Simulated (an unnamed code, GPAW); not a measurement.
**STM contrast on Cl/Pd(100)**

What would a tunnelling microscope show on Cl/Pd(100)?

Main program and level: GPAW 26.7.0 and the unnamed code; unnamed-code plane waves; slab in vacuum with a dipole correction, relaxation; PAW set soft_1, in the first sound run; inputs show where later runs differ.

## (1) Starting point

The cell holds 18 atoms: 16 Pd and 2 Cl. Its edges and angles: a = 5.501 Å, b = 5.501 Å, c = 25.454 Å, α = 90.0°, β = 90.0°, γ = 90.0°. Vacuum lies along c.

## (2) Relaxing the atoms

The atoms are relaxed first, since the surface dipole, and with it the work function, follows the positions of the outer layers. The lowest 8 atoms are held at bulk positions and keep their forces.

input.yaml

```yaml
crystal:
  lattice:
    - [5.5012907576, 0.0, 0.0]
    - [0.0, 5.5012907576, 0.0]
    - [0.0, 0.0, 25.4537665829]
  atoms:
    - { symbol: Pd, position: [0.25, 0.25, 0.3535822477] }
    - { symbol: Pd, position: [0.0, 0.0, 0.4299953001] }
    - { symbol: Pd, position: [0.25, 0.25, 0.5064083525] }
    - { symbol: Pd, position: [0.0, 0.0, 0.5828214049] }
    - { symbol: Pd, position: [0.25, 0.75, 0.3535822477] }
    - { symbol: Pd, position: [0.0, 0.5, 0.4299953001] }
    - { symbol: Pd, position: [0.25, 0.75, 0.5064083525] }
    - { symbol: Pd, position: [0.0, 0.5, 0.5828214049] }
    - { symbol: Pd, position: [0.75, 0.25, 0.3535822477] }
    - { symbol: Pd, position: [0.5, 0.0, 0.4299953001] }
    - { symbol: Pd, position: [0.75, 0.25, 0.5064083525] }
    - { symbol: Pd, position: [0.5, 0.0, 0.5828214049] }
    - { symbol: Pd, position: [0.75, 0.75, 0.3535822477] }
    - { symbol: Pd, position: [0.5, 0.5, 0.4299953001] }
    - { symbol: Pd, position: [0.75, 0.75, 0.5064083525] }
    - { symbol: Pd, position: [0.5, 0.5, 0.5828214049] }
    - { symbol: Cl, position: [0.25, 0.25, 0.6464177523] }
    - { symbol: Cl, position: [0.75, 0.75, 0.6464177523] }
kpoints:
  mp_grid: { grid: [6, 6, 1] }
hamiltonian:
  xc: pbe
  pseudopotentials: { kind: paw, paw: { folder: soft_1 } }
scf:
  occupations: { method: fermi_dirac, width: 0.1 }
efield:
  axis: 3
  dipole_correction: true
  ramp_width: 0.05
relax:
  f_tol: 0.02
  max_steps: 60
  constraints: [{ sites: [0, 1, 4, 5, 8, 9, 12, 13] }]
output:
  write_potential: true
  write_density: true
  volumetric_format: npy
```

On the command line:

```sh
$ dft run input.yaml --threads 4 --pin off --max-ram 8192MiB --backend cpu --events-out ev --progress --plain --runs-dir out
```

Numbers of over 12 decimals in the logs are rounded to 6 here.

Output:

```text
Engine: dft, aarch64-unknown-linux-gnu
Pseudopotentials: kind: paw
Pseudopotential: Pd, paw, valence charge 18, recommended cutoff 420 eV (normal), soft_1/Pd.paw
Pseudopotential: Cl, paw, valence charge 7, recommended cutoff 420 eV (normal), soft_1/Cl.paw
Functional definition: PBE
  parameter kappa = 0.804
  parameter beta = 0.066725
  exchange = pbe_x(kappa = kappa, mu = beta*pi^2/3)
  correlation = pbe_c(beta = beta)
Crystal: 18 atoms, lattice volume = 770.338 Å³
Basis set: ecut = 420 eV, 14985 PW (Γ), exchange–correlation on 80×80×360 points (8 copies of the dense FFT grid, shifted against one another)
Bands: 182, of which v1, the nominal top of the filled ones, is band 151 counted from 1 (150 counted from 0)
Symmetry: 16 space group operations
Space group: P4mm (ITA 99), of the structure as read, at distance tolerance 9.2e-5 Å
k-points: 10 of 36
Non-local potential: Pd, projectors of the file, l = 0: 2, l = 1: 2, l = 2: 2, l = 3: 1
Non-local potential: Cl, projectors of the file, l = 0: 2, l = 1: 2, l = 2: 1
PAW form: soft (Blöchl's): semilocal exchange-correlation on the pseudo side does not see the compensation charge
PAW one-centre angular grid: Pd, 590 points (default); XC on 64 Gauss nodes
PAW one-centre angular grid: Cl, 110 points (default); XC on 64 Gauss nodes
Initial density: superposition of atomic densities (neutral atoms: chi_scale 0, normalization atom)
Initial wavefunctions: pseudopotential atomic-orbital guess
Functional: x = pbe(κ = 0.804, μ = 0.219515), c = pbe(β = 0.066725)
SCF iter   1: F=—  HF=-113739.612611 eV  |F-HF|=—  |Δ(HF+E_count)|=         —  Δρ=8.99e-2  dr2=8.61e1  ethr=3.10e-3  p=-0.000 e·Å  D=-4.47e-8 V/Å  ΔV_dip=0.00 eV  dr2_dipole=1.36e-2  V_vac-E_F(+/−)=2.61/2.61 eV  ⟨swp⟩=6.8  Hψ=7334  notcnv=0  defer=58
efield: sawtooth ramp at fractional position 0.9750 (placed from the atoms, in the widest stretch of the axis that holds none; the zero of the levels goes with the place), width 0.0500; the density the first Hamiltonian is built on has a dipole p = -0.000 e·Å; the dipole correction subtracts the counter field D = -4.47e-8 V/Å, which shifts the + side's vacuum level by +0.00 eV against the − side's; the planar-averaged density in the ramp window peaks in size at 6.5e-7 e/Å³
preconditioner: auto → LDOS  [metal: Δε(μ)=0.011 eV  Ē_g=6.657 eV  σ=0.100 eV  W_gap=0.03  n_scr=150 (ndim 8)  ℏωp=17.6 eV  f_vac=0.610  D(μ)=32.03/eV (n_scr^D=298)  β→1.0]
SCF iter   2: F=—  HF=-113745.333481 eV  |F-HF|=—  |Δ(HF+E_count)|=    5.72e0  Δρ=1.02e-1  dr2=8.37e1  ethr=3.10e-3  p=0.119 e·Å  D=2.79e-2 V/Å  ΔV_dip=-0.71 eV  dr2_dipole=4.33e-1  V_vac-E_F(+/−)=3.95/4.66 eV  ⟨swp⟩=3.8  Hψ=4800  notcnv=0  defer=128
SCF iter   3: F=—  HF=-113723.779656 eV  |F-HF|=—  |Δ(HF+E_count)|=    2.16e1  Δρ=1.64e-2  dr2=5.87e0  ethr=3.10e-3  p=0.150 e·Å  D=3.53e-2 V/Å  ΔV_dip=-0.90 eV  dr2_dipole=3.95e-1  V_vac-E_F(+/−)=4.14/5.03 eV  ⟨swp⟩=3.3  Hψ=4551  notcnv=0  defer=182
SCF iter   4: F=—  HF=-113723.286227 eV  |F-HF|=—  |Δ(HF+E_count)|=   4.93e-1  Δρ=6.92e-3  dr2=2.39e0  ethr=1.94e-3  p=-0.007 e·Å  D=-1.69e-3 V/Å  ΔV_dip=0.04 eV  dr2_dipole=5.41e-2  V_vac-E_F(+/−)=4.80/4.75 eV  ⟨swp⟩=2.7  Hψ=2844  notcnv=0  defer=160
SCF iter   5: F=—  HF=-113723.057863 eV  |F-HF|=—  |Δ(HF+E_count)|=   2.28e-1  Δρ=4.17e-3  dr2=4.83e-1  ethr=7.91e-4  p=-0.000 e·Å  D=-6.40e-5 V/Å  ΔV_dip=0.00 eV  dr2_dipole=3.83e-2  V_vac-E_F(+/−)=5.20/5.20 eV  ⟨swp⟩=2.5  Hψ=2429  notcnv=0  defer=160
SCF iter   6: F=—  HF=-113723.039012 eV  |F-HF|=—  |Δ(HF+E_count)|=   1.89e-2  Δρ=2.22e-3  dr2=1.52e-1  ethr=1.60e-4  p=-0.028 e·Å  D=-6.53e-3 V/Å  ΔV_dip=0.17 eV  dr2_dipole=1.41e-2  V_vac-E_F(+/−)=5.27/5.10 eV  ⟨swp⟩=1.7  Hψ=2295  notcnv=0  defer=164
SCF iter   7: F=—  HF=-113723.031417 eV  |F-HF|=—  |Δ(HF+E_count)|=   7.60e-3  Δρ=9.43e-4  dr2=2.26e-2  ethr=5.04e-5  p=-0.047 e·Å  D=-1.10e-2 V/Å  ΔV_dip=0.28 eV  dr2_dipole=3.59e-4  V_vac-E_F(+/−)=5.38/5.10 eV  ⟨swp⟩=2.0  Hψ=2426  notcnv=0  defer=164
SCF iter   8: F=—  HF=-113723.029221 eV  |F-HF|=—  |Δ(HF+E_count)|=   2.20e-3  Δρ=5.20e-4  dr2=5.07e-3  ethr=7.49e-6  p=-0.050 e·Å  D=-1.18e-2 V/Å  ΔV_dip=0.30 eV  dr2_dipole=8.21e-5  V_vac-E_F(+/−)=5.40/5.10 eV  ⟨swp⟩=2.0  Hψ=2494  notcnv=0  defer=164
SCF iter   9: F=—  HF=-113723.028965 eV  |F-HF|=—  |Δ(HF+E_count)|=   2.56e-4  Δρ=2.29e-4  dr2=1.24e-3  ethr=1.68e-6  p=-0.051 e·Å  D=-1.20e-2 V/Å  ΔV_dip=0.31 eV  dr2_dipole=5.92e-5  V_vac-E_F(+/−)=5.40/5.09 eV  ⟨swp⟩=1.9  Hψ=2391  notcnv=0  defer=164
SCF iter  10: F=—  HF=-113723.028888 eV  |F-HF|=—  |Δ(HF+E_count)|=   7.72e-5  Δρ=1.07e-4  dr2=2.26e-4  ethr=4.09e-7  p=-0.052 e·Å  D=-1.21e-2 V/Å  ΔV_dip=0.31 eV  dr2_dipole=2.62e-5  V_vac-E_F(+/−)=5.40/5.09 eV  ⟨swp⟩=2.2  Hψ=2319  notcnv=0  defer=164
SCF iter  11: F=-113723.028881 eV  HF=-113723.028882 eV  |F-HF|=1.92e-6  |Δ(HF+E_count)|=   5.52e-6  Δρ=2.49e-5  dr2=9.76e-6  ethr=3.31e-9  p=-0.052 e·Å  D=-1.22e-2 V/Å  ΔV_dip=0.31 eV  dr2_dipole=3.23e-7  V_vac-E_F(+/−)=5.41/5.09 eV  ⟨swp⟩=11.6  Hψ=16525  notcnv=0
SCF 1 converged in 11 iterations: F = -113723.028881 eV  dr2 = 9.76e-6
  greatest PAW one-centre occupation: 1.000 electrons in one spin orbital (limit 2), on the Pd atom at site 11 (counted from 0), in its partial waves of l = 0
relax step   1: F+E_penalty+E_count = -113723.02888057 eV  Δ(F+E_penalty+E_count) = +0.000e0 eV  max|allowed force component| = 3.819e-1 eV/Å  Δτ_max = 0.0000 Å  (11 SCF iters, dr2 threshold 1.00e-5 eV, accepted)
Initial density: handed on by an earlier stage of this run
Initial wavefunctions: those handed on with the density
iter 1 solved again at ethr=3.45e-4 eV; its pass at ethr=3.10e-3 eV (dr2=1.04e0 eV) is discarded
SCF iter   1: F=—  HF=-113723.290179 eV  |F-HF|=—  |Δ(HF+E_count)|=         —  Δρ=9.73e-3  dr2=1.06e0  ethr=3.45e-4  p=-0.052 e·Å  D=-1.22e-2 V/Å  ΔV_dip=0.31 eV  dr2_dipole=1.93e-1  V_vac-E_F(+/−)=5.44/5.13 eV  ⟨swp⟩=1.2  Hψ=7620  notcnv=0  defer=133
efield: sawtooth ramp at fractional position 0.9750 (handed on by an earlier solve), width 0.0500; the density the first Hamiltonian is built on has a dipole p = -0.052 e·Å; the dipole correction subtracts the counter field D = -1.22e-2 V/Å, which shifts the + side's vacuum level by +0.31 eV against the − side's; the planar-averaged density in the ramp window peaks in size at 9.0e-7 e/Å³
preconditioner: auto → LDOS  [metal: Δε(μ)=0.022 eV  Ē_g=7.371 eV  σ=0.100 eV  W_gap=0.05  n_scr=150 (ndim 8)  ℏωp=17.6 eV  f_vac=0.599  D(μ)=35.03/eV (n_scr^D=330)  β→1.0]
[...]
SCF iter   8: F=—  HF=-113723.154162 eV  |F-HF|=—  |Δ(HF+E_count)|=   1.34e-7  Δρ=1.37e-5  dr2=4.91e-6  ethr=4.86e-9  p=-0.076 e·Å  D=-1.78e-2 V/Å  ΔV_dip=0.45 eV  dr2_dipole=3.10e-8  V_vac-E_F(+/−)=5.55/5.10 eV  ⟨swp⟩=1.2  Hψ=1761  notcnv=0  defer=163
SCF iter   9: F=-113723.154162 eV  HF=-113723.154162 eV  |F-HF|=7.58e-8  |Δ(HF+E_count)|=   5.72e-8  Δρ=4.38e-6  dr2=3.36e-7  ethr=4.40e-10  p=-0.076 e·Å  D=-1.78e-2 V/Å  ΔV_dip=0.45 eV  dr2_dipole=1.47e-8  V_vac-E_F(+/−)=5.55/5.10 eV  ⟨swp⟩=9.9  Hψ=14447  notcnv=0
SCF 3 converged in 9 iterations: F = -113723.154162 eV  dr2 = 3.36e-7
  greatest PAW one-centre occupation: 0.999 electrons in one spin orbital (limit 2), on the Pd atom at site 11 (counted from 0), in its partial waves of l = 0
relax step   3: F+E_penalty+E_count = -113723.15416188 eV  Δ(F+E_penalty+E_count) = -6.893e-3 eV  max|allowed force component| = 5.513e-2 eV/Å  Δτ_max = 0.0262 Å  (9 SCF iters, dr2 threshold 1.33e-6 eV, accepted)
[...]
relax step   4: F+E_penalty+E_count = -113723.15486324 eV  Δ(F+E_penalty+E_count) = -7.014e-4 eV  max|allowed force component| = 4.696e-3 eV/Å  Δτ_max = 0.0099 Å  (9 SCF iters, dr2 threshold 4.34e-7 eV, accepted)
iter 1 solved again at ethr=2.57e-11 eV; its pass at ethr=3.10e-3 eV (dr2=7.77e-8 eV) is discarded
SCF iter   1: F=—  HF=-113723.154561 eV  |F-HF|=—  |Δ(HF+E_count)|=         —  Δρ=2.43e-6  dr2=7.76e-8  ethr=2.57e-11  p=-0.082 e·Å  D=-1.92e-2 V/Å  ΔV_dip=0.49 eV  dr2_dipole=8.52e-12  V_vac-E_F(+/−)=5.59/5.10 eV  ⟨swp⟩=1.0  Hψ=4311  notcnv=0  defer=163
efield: sawtooth ramp at fractional position 0.9750 (handed on by an earlier solve), width 0.0500; the density the first Hamiltonian is built on has a dipole p = -0.082 e·Å; the dipole correction subtracts the counter field D = -1.92e-2 V/Å, which shifts the + side's vacuum level by +0.49 eV against the − side's; the planar-averaged density in the ramp window peaks in size at 7.2e-7 e/Å³
preconditioner: auto → LDOS  [metal: Δε(μ)=0.016 eV  Ē_g=7.389 eV  σ=0.100 eV  W_gap=0.04  n_scr=150 (ndim 8)  ℏωp=17.6 eV  f_vac=0.600  D(μ)=35.07/eV (n_scr^D=330)  β→1.0]
SCF iter   2: F=—  HF=-113723.154863 eV  |F-HF|=—  |Δ(HF+E_count)|=   3.02e-4  Δρ=1.65e-6  dr2=6.45e-8  ethr=2.57e-11  p=-0.082 e·Å  D=-1.92e-2 V/Å  ΔV_dip=0.49 eV  dr2_dipole=8.89e-10  V_vac-E_F(+/−)=5.59/5.10 eV  ⟨swp⟩=10.0  Hψ=12593  notcnv=0
SCF iter   3: F=-113723.154863 eV  HF=-113723.154863 eV  |F-HF|=1.80e-9  |Δ(HF+E_count)|=   5.62e-9  Δρ=1.17e-6  dr2=2.13e-8  ethr=2.13e-11  p=-0.082 e·Å  D=-1.92e-2 V/Å  ΔV_dip=0.49 eV  dr2_dipole=4.33e-12  V_vac-E_F(+/−)=5.59/5.10 eV  ⟨swp⟩=7.4  Hψ=11977  notcnv=0
SCF 5 converged in 3 iterations: F = -113723.154863 eV  dr2 = 2.13e-8
relax step   5: F+E_penalty+E_count = -113723.15486329 eV  Δ(F+E_penalty+E_count) = -4.571e-8 eV  max|allowed force component| = 4.700e-3 eV/Å  Δτ_max = 0.0000 Å  (3 SCF iters, accepted)
NSCF: frozen V_eff on 10 k-points
the band table was solved once a step of the walk had ended and its energy, with any forces and stress, was formed, with the checks that follow a solve (8984 applications of the Hamiltonian). They found nothing against the state; the energy, forces and stress were not computed again (output.eigenvalues in the input reference)
WARN: The output density's exchange-correlation potential varies sharply where the density is thin. Do not read a vacuum level from v_tot or v_xc, or from such a field of the output density. On a cell that repeats whose density bears no net charge and no dipole along the vacuum's axis use v_es (v_loc + v_h of the components); under efield.dipole_correction with no amplitude use v_es + v_field, which holds any externa [...]
SCF converged after 3 iterations
Free energy (F): -113723.154863 eV
Harris-Foulkes:  -113723.154863 eV  (|F-HF|=1.80e-9)
Internal energy: -113722.043895 eV  (E = F + TS)
E sigma→0 (E₀):  -113722.599379 eV
Entropy (-TS):   -1.110969 eV (-61.720 meV/atom)
Fermi energy:    2.880243 eV
Dipole field:    D = -0.019191 V/Å  (p = -0.081698 e·Å, saw-weighted, corrected)
Work function:   Φ+ = 5.5892 eV   Φ− = 5.1007 eV
Levels:          The Fermi level and band energies are counted from a zero that moves with the ramp; work functions are not
--- Per-component energies (eV) ---
  E_band       = -7059.339266
  E_kinetic    = 7477.631016
  E_local      = -554276.844378  (includes V_loc(G=0)·N_el)
  E_nonlocal   = 6002.382648
  E_hartree    = 271801.310837
  E_xc         = -2421.044884
  E_vxc        = -3021.715798  (∫ρ·V_xc dr)
  E_paw        = -62297.445008  (= ΣΔE_a)
  E_vpaw       = -6840.239431  (= ΣTr[D̂ρ^β])
  E_aug_tail   = 0.004047  (compensation charges beyond the density's cutoff)
  E_efield     = 0.000784  (sawtooth field / dipole correction)
  E_vefield    = -3.158275  (∫n·V_field dr)
  E_ewald      = 219991.961042
  E_smearing   = -1.110969  (= −TS)
  E_closure    = -0.000000  (closes the sum)
  Σ components = -113723.154863   (vs F -113723.154863, Δ=0.00e0)
--- Forces (eV/Å), atoms counted from 1 ---
  atom   1  Pd    -0.00000000     0.00000000    -0.22208357
  atom   2  Pd    -0.00000000    -0.00000000     0.19133967
  atom   3  Pd    -0.00000000     0.00000000    -0.00230768
  atom   4  Pd    -0.00000000    -0.00000000    -0.00057931
  atom   5  Pd     0.00000000     0.00000000    -0.16102306
  atom   6  Pd     0.00000000    -0.00000000     0.19133967
  atom   7  Pd    -0.00000000     0.00000000     0.00469962
  atom   8  Pd    -0.00000000     0.00000000    -0.00057931
  atom   9  Pd     0.00000000     0.00000000    -0.16102306
  atom  10  Pd     0.00000000     0.00000000     0.19133967
  atom  11  Pd    -0.00000000    -0.00000000     0.00469962
  atom  12  Pd    -0.00000000     0.00000000    -0.00057931
  atom  13  Pd    -0.00000000     0.00000000    -0.22208357
  atom  14  Pd     0.00000000    -0.00000000     0.19133967
  atom  15  Pd    -0.00000000    -0.00000000    -0.00230768
  atom  16  Pd    -0.00000000    -0.00000000    -0.00057931
  atom  17  Cl     0.00000000     0.00000000    -0.00082246
  atom  18  Cl     0.00000000    -0.00000000    -0.00082246
  max |Σ_I F_I| component: 3.28e-5 eV/Å
--- Band table (eV; the first three rows and the last of 10) ---
  k-point 0: bands = [... 147 lower, 2.8038, 2.8408, 2.9642, 2.9642, 3.2133, 3.2268, 3.3099, 3.5268, ... 27 higher]
  k-point 1: bands = [... 147 lower, 2.7841, 2.8565, 2.9571, 3.0152, 3.0491, 3.1265, 3.1603, 3.3123, ... 27 higher]
  k-point 2: bands = [... 147 lower, 2.7931, 2.8105, 2.8259, 2.8541, 2.9054, 2.9234, 2.9658, 3.0353, ... 27 higher]
  k-point 9: bands = [... 147 lower, 2.4245, 2.5822, 2.5822, 2.8385, 2.8385, 2.8932, 2.8932, 2.9846, ... 27 higher]
--- Relaxed structure (5 steps of the walk, 5 accepted, 0 SCFs on fresh bases) ---
  F+E_penalty+E_count = -113723.15486329 eV   max|allowed force component| = 4.700e-3 eV/Å
  atoms:
    - { symbol: Pd, position: [0.25, 0.25, 0.3535822477] }
    - { symbol: Pd, position: [0.0, 0.0, 0.429995] }
    - { symbol: Pd, position: [0.25, 0.25, 0.510115] }
    - { symbol: Pd, position: [0, 0, 0.587893] }
    - { symbol: Pd, position: [0.25, 0.75, 0.3535822477] }
    - { symbol: Pd, position: [0.0, 0.5, 0.429995] }
    - { symbol: Pd, position: [0.25, 0.75, 0.507364] }
    - { symbol: Pd, position: [0, 0.5, 0.587893] }
    - { symbol: Pd, position: [0.75, 0.25, 0.3535822477] }
    - { symbol: Pd, position: [0.5, 0.0, 0.429995] }
    - { symbol: Pd, position: [0.75, 0.25, 0.507364] }
    - { symbol: Pd, position: [0.5, 0, 0.587893] }
    - { symbol: Pd, position: [0.75, 0.75, 0.3535822477] }
    - { symbol: Pd, position: [0.5, 0.5, 0.429995] }
    - { symbol: Pd, position: [0.75, 0.75, 0.510115] }
    - { symbol: Pd, position: [0.5, 0.5, 0.587893] }
    - { symbol: Cl, position: [0.25, 0.25, 0.654004] }
    - { symbol: Cl, position: [0.75, 0.75, 0.654004] }
```

It took 3.2 min on 4 threads of Arm Neoverse V2, shared host; peak memory 3.1 GiB.

Relaxation path:

```csv
step,energy less that of the first step (eV),largest force component (eV/Å)
1,0.0000,0.3819
2,-0.1184,0.1458
3,-0.1253,0.0551
4,-0.1260,0.0047
5,-0.1260,0.0047
```

Forces are held to the 16 operations that the run works with; a distortion that breaks them can't arise in this run.

The atoms that moved most (Å):

```csv
atom,dx,dy,dz,length
Cl18,0.000,0.000,0.193,0.193
Cl17,0.000,0.000,0.193,0.193
Pd4,0.000,0.000,0.129,0.129
Pd8,0.000,0.000,0.129,0.129
Pd16,0.000,0.000,0.129,0.129
Pd12,0.000,0.000,0.129,0.129
Pd3,0.000,0.000,0.094,0.094
Pd15,0.000,0.000,0.094,0.094
```

The relaxed structure:

```
Pd Cl
1.0
     5.50129    0.00000    0.00000
     0.00000    5.50129    0.00000
     0.00000    0.00000   25.45377
Pd Cl
16 2
Direct
  0.25000 0.25000 0.35358
  0.00000 0.00000 0.43000
  0.25000 0.25000 0.51012
  0.00000 0.00000 0.58789
  0.25000 0.75000 0.35358
  0.00000 0.50000 0.43000
  0.25000 0.75000 0.50736
  0.00000 0.50000 0.58789
  0.75000 0.25000 0.35358
  0.50000 0.00000 0.43000
  0.75000 0.25000 0.50736
  0.50000 0.00000 0.58789
  0.75000 0.75000 0.35358
  0.50000 0.50000 0.43000
  0.75000 0.75000 0.51012
  0.50000 0.50000 0.58789
  0.25000 0.25000 0.65400
  0.75000 0.75000 0.65400
```

This step gave:

```yaml
free_energy: -113723.1549 eV
smearing_term_ts: 1.111 eV
symmetry_operations: 16
upper_work_function: 5.589 eV
lower_work_function: 5.101 eV
dipole_along_the_normal: -0.08170 e·Å
dipole_field: -0.01919 V/Å
vacuum_level_above: 8.469 eV
vacuum_level_below: 7.981 eV
```

The electrostatic potential energy of an electron (with the applied field's), less the Fermi level, planar mean oscillates, so the rows of the table below give means over windows of 1 Å about each position, cut where the curve ends. Its maxima inside the range that stand out by 2 % of the span (Å: eV): 9.9: -1.45, 11.9: -0.984, 14.0: -0.660, 16.0: -1.23. Its minima: 9.1: -15.7, 10.9: -15.8, 13.0: -15.8, 15.0: -16.1, 16.5: -2.45.

Electrostatic potential energy of an electron (with the applied field's), less the Fermi level, planar mean against z; means over each step:

z (Å), electrostatic potential energy of an electron (with the applied field's), less the Fermi level, planar mean (eV) and a bar from the least value:
```
        0        5.2 #############################
        1        5.1 #############################
        2        5.1 #############################
        3        5.1 #############################
        4        5.1 #############################
        5        5.1 #############################
        6        5.1 #############################
        7        4.8 #############################
        8        0.3 ######################
        9      -13.0 
       10       -4.6 ##############
       11      -13.1 
       12       -4.1 ###############
       13      -13.1 
       14       -3.9 ###############
       15      -13.2 
       16       -2.9 #################
       17       -0.2 #####################
       18        5.1 #############################
       19        5.6 ##############################
       20        5.6 ##############################
       21        5.6 ##############################
       22        5.6 ##############################
       23        5.6 ##############################
       24        5.6 ##############################
       25        5.5 ##############################
```

The valence density, planar mean oscillates, so the rows of the table below give means over windows of 1.98 Å about each position, cut where the curve ends. Its maxima inside the range that stand out by 2 % of the span (Å: e/Å³): 9.1: 2.27, 10.9: 2.29, 13.0: 2.27, 15.0: 2.30. Its minima: 10.0: 0.374, 11.9: 0.341, 14.0: 0.331.

Table of valence density, planar mean by z; means over each step:

```csv
z (Å),"valence density, planar mean (e/Å³)"
4.95,9.8e-5
6.93,0.0206
8.91,1.17
10.89,1.20
12.87,1.20
14.85,1.20
16.83,0.251
18.81,0.00538
20.79,8.4e-6
```

The relaxation lowered the energy of the cell by 0.126 eV.

(Part 1 of 3 ends here.)

[Logs are printed without paths, hosts, clocks, repeated set-up lines and the standing remarks that a program may print on its own settings, such as how far it seeks lower states.]

[Hosts, paths, dates, database ids (printed as entryN), source tags and the programs' standing remarks are cut or masked in the printed files.]
